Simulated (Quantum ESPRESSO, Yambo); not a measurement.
Two runs on BaBrF (1T monolayer (Janus)).

The cell holds 3 atoms: 1 Ba, 1 F and 1 Br. Its edges and angles: a = 4.446 Å, b = 4.446 Å, c = 16.000 Å, α = 90.0°, β = 90.0°, γ = 120.0°. Vacuum lies along c.

```xyz
3
Lattice="4.4459 0.0000 0.0000 -2.2230 3.8503 0.0000 0.0000 0.0000 16.0000" Properties=species:S:1:pos:R:3
Ba    0.0000    0.0000    8.3609
F     0.0000    2.5669    9.1659
Br    2.2230    1.2834    6.4732
```

The structure was relaxed with PBE. The runs that relaxed it are not among those shown. Spin-orbit coupling is left out unless a run names it.

The first (Yambo, G0W0 on PBE, norm-conserving files, 6×6×1 mesh, 186 bands, screening to 108.8 eV, Godby-Needs plasmon pole) moved the gap on the mesh from 4.29 eV to 8.03 eV.

**Question.** What gap does the second give (Yambo, one-shot Hartree-Fock on PBE, norm-conserving files, 6×6×1 mesh, 186 bands, static)?

12.11 eV, that is +4.08 eV from the first. Without screening, exchange opens the gap far too much.

The many-body steps are scalar-relativistic: spin-orbit coupling is not in them.

Wall times in the study that this comes from, which may hold more runs than are used here (BaBrF, 3 atoms, cutoff 76 Ry), all on 4 MPI ranks of Arm Neoverse V1, shared host:

| program | run | level | k-mesh | bands | screening cutoff | frequencies | wall time |
| --- | --- | --- | --- | --- | --- | --- | --- |
| Quantum ESPRESSO's pw.x | SCF | PBE | 9×9×1 | – | – | – | 31 s |
| Quantum ESPRESSO's pw.x | states at fixed density | PBE | 6×6×1 | 381 | – | – | 4.2 min |

Each time is that of one step. Some steps read the files of earlier runs, which need not all be listed here.

[Paths, hosts, dates, memory and timing lines, banners, echoed tables and standing remarks are left out of the program output.]

[Logs are printed without paths, hosts, clocks, repeated set-up lines and the standing remarks that a program may print on its own settings, such as how far it seeks lower states.]

[Runs of the session that timed out or met a known fault of the program may be left out.]

[Hosts, paths, dates, database ids (printed as entryN), source tags and the programs' standing remarks are cut or masked in the printed files.]

[This study's Quantum ESPRESSO runs used version 7.5.]
